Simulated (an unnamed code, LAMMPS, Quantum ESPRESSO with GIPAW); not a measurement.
# Separating shift and quadrupolar coupling in 11B MQMAS of a model borosilicate glass

The model is a borosilicate glass of 31 atoms, Si4B6Ca2O19, relaxed by DFT; shifts by GIPAW (PBE, against BF3·OEt2), field gradients by PAW. The triple-quantum MAS spectrum is simulated at 20 T (273.3 MHz, spin 3/2), sheared, with both axes in ppm so that δ_F1 = δ_iso − (10/17) δ_QIS and the centre of gravity δ_F2 = δ_iso + δ_QIS.

```csv
ridge,atoms,δ_F1 (ppm),δ_F2 (ppm)
1,1,16.97,13.83
2,1,16.05,11.88
3,1,14.58,11.51
4,1,12.23,9.40
5,1,11.41,8.11
6,1,-2.73,-2.85
```

Q: What are the isotropic shift and the quadrupolar product behind each ridge?

δ_iso = (17 δ_F1 + 10 δ_F2) / 27 and δ_QIS = (17/27)(δ_F2 − δ_F1) = −25000 (P_Q/ν0)² ppm, with P_Q = |C_Q| (1 + η²/3)^½.

```csv
ridge,δ_iso (ppm),P_Q (MHz),surroundings in the model,mean bond (Å),bridge angle (°)
1,15.8,2.43,B[3],1.380,127
2,14.5,2.80,B[3],1.373,135
3,13.4,2.40,B[3],1.380,152
4,11.2,2.31,B[3],1.374,139
5,10.2,2.49,B[3],1.371,144
6,-2.8,0.48,B[4],1.486,141
```

The last columns come from the model and can't be read from the spectrum alone. By surroundings the 11B shifts are B[3]: 10.2 to 15.8; B[4]: -2.8 ppm. A cell this small, quenched at 20 K/ps, samples local units but gives no reliable shares of them. Strain and the lack of motion tend to raise the couplings of tetrahedral and modifier sites above measured ones. The k mesh (2×2×2, shifted) is coarse and was not converged for this cell. The reference line of 11B has a scatter of 0.19 ppm.

Wall times in the study that this comes from, which may hold more runs than are used here (PBE, Ca2Si4B6O19, 31 atoms, k-mesh 2×2×2), on shared hosts:

| program | run | cutoff | hardware | wall time |
| --- | --- | --- | --- | --- |
| unnamed code | SCF and fields at the nuclei | 420 eV | 4 threads of Arm Neoverse V1 | 14 s |

Each time is that of one step. Some steps read the files of earlier runs, which need not all be listed here.

[Logs are printed without paths, hosts, clocks, repeated set-up lines and the standing remarks that a program may print on its own settings, such as how far it seeks lower states.]

[Hosts, paths, dates, database ids (printed as entryN), source tags and the programs' standing remarks are cut or masked in the printed files.]

[Where a shifted k mesh is named, it is that of the shielding runs; field gradients and relaxations by the unnamed code can have run on the unshifted mesh.]

[This study's Quantum ESPRESSO runs used a patched development version (8.0dev).]
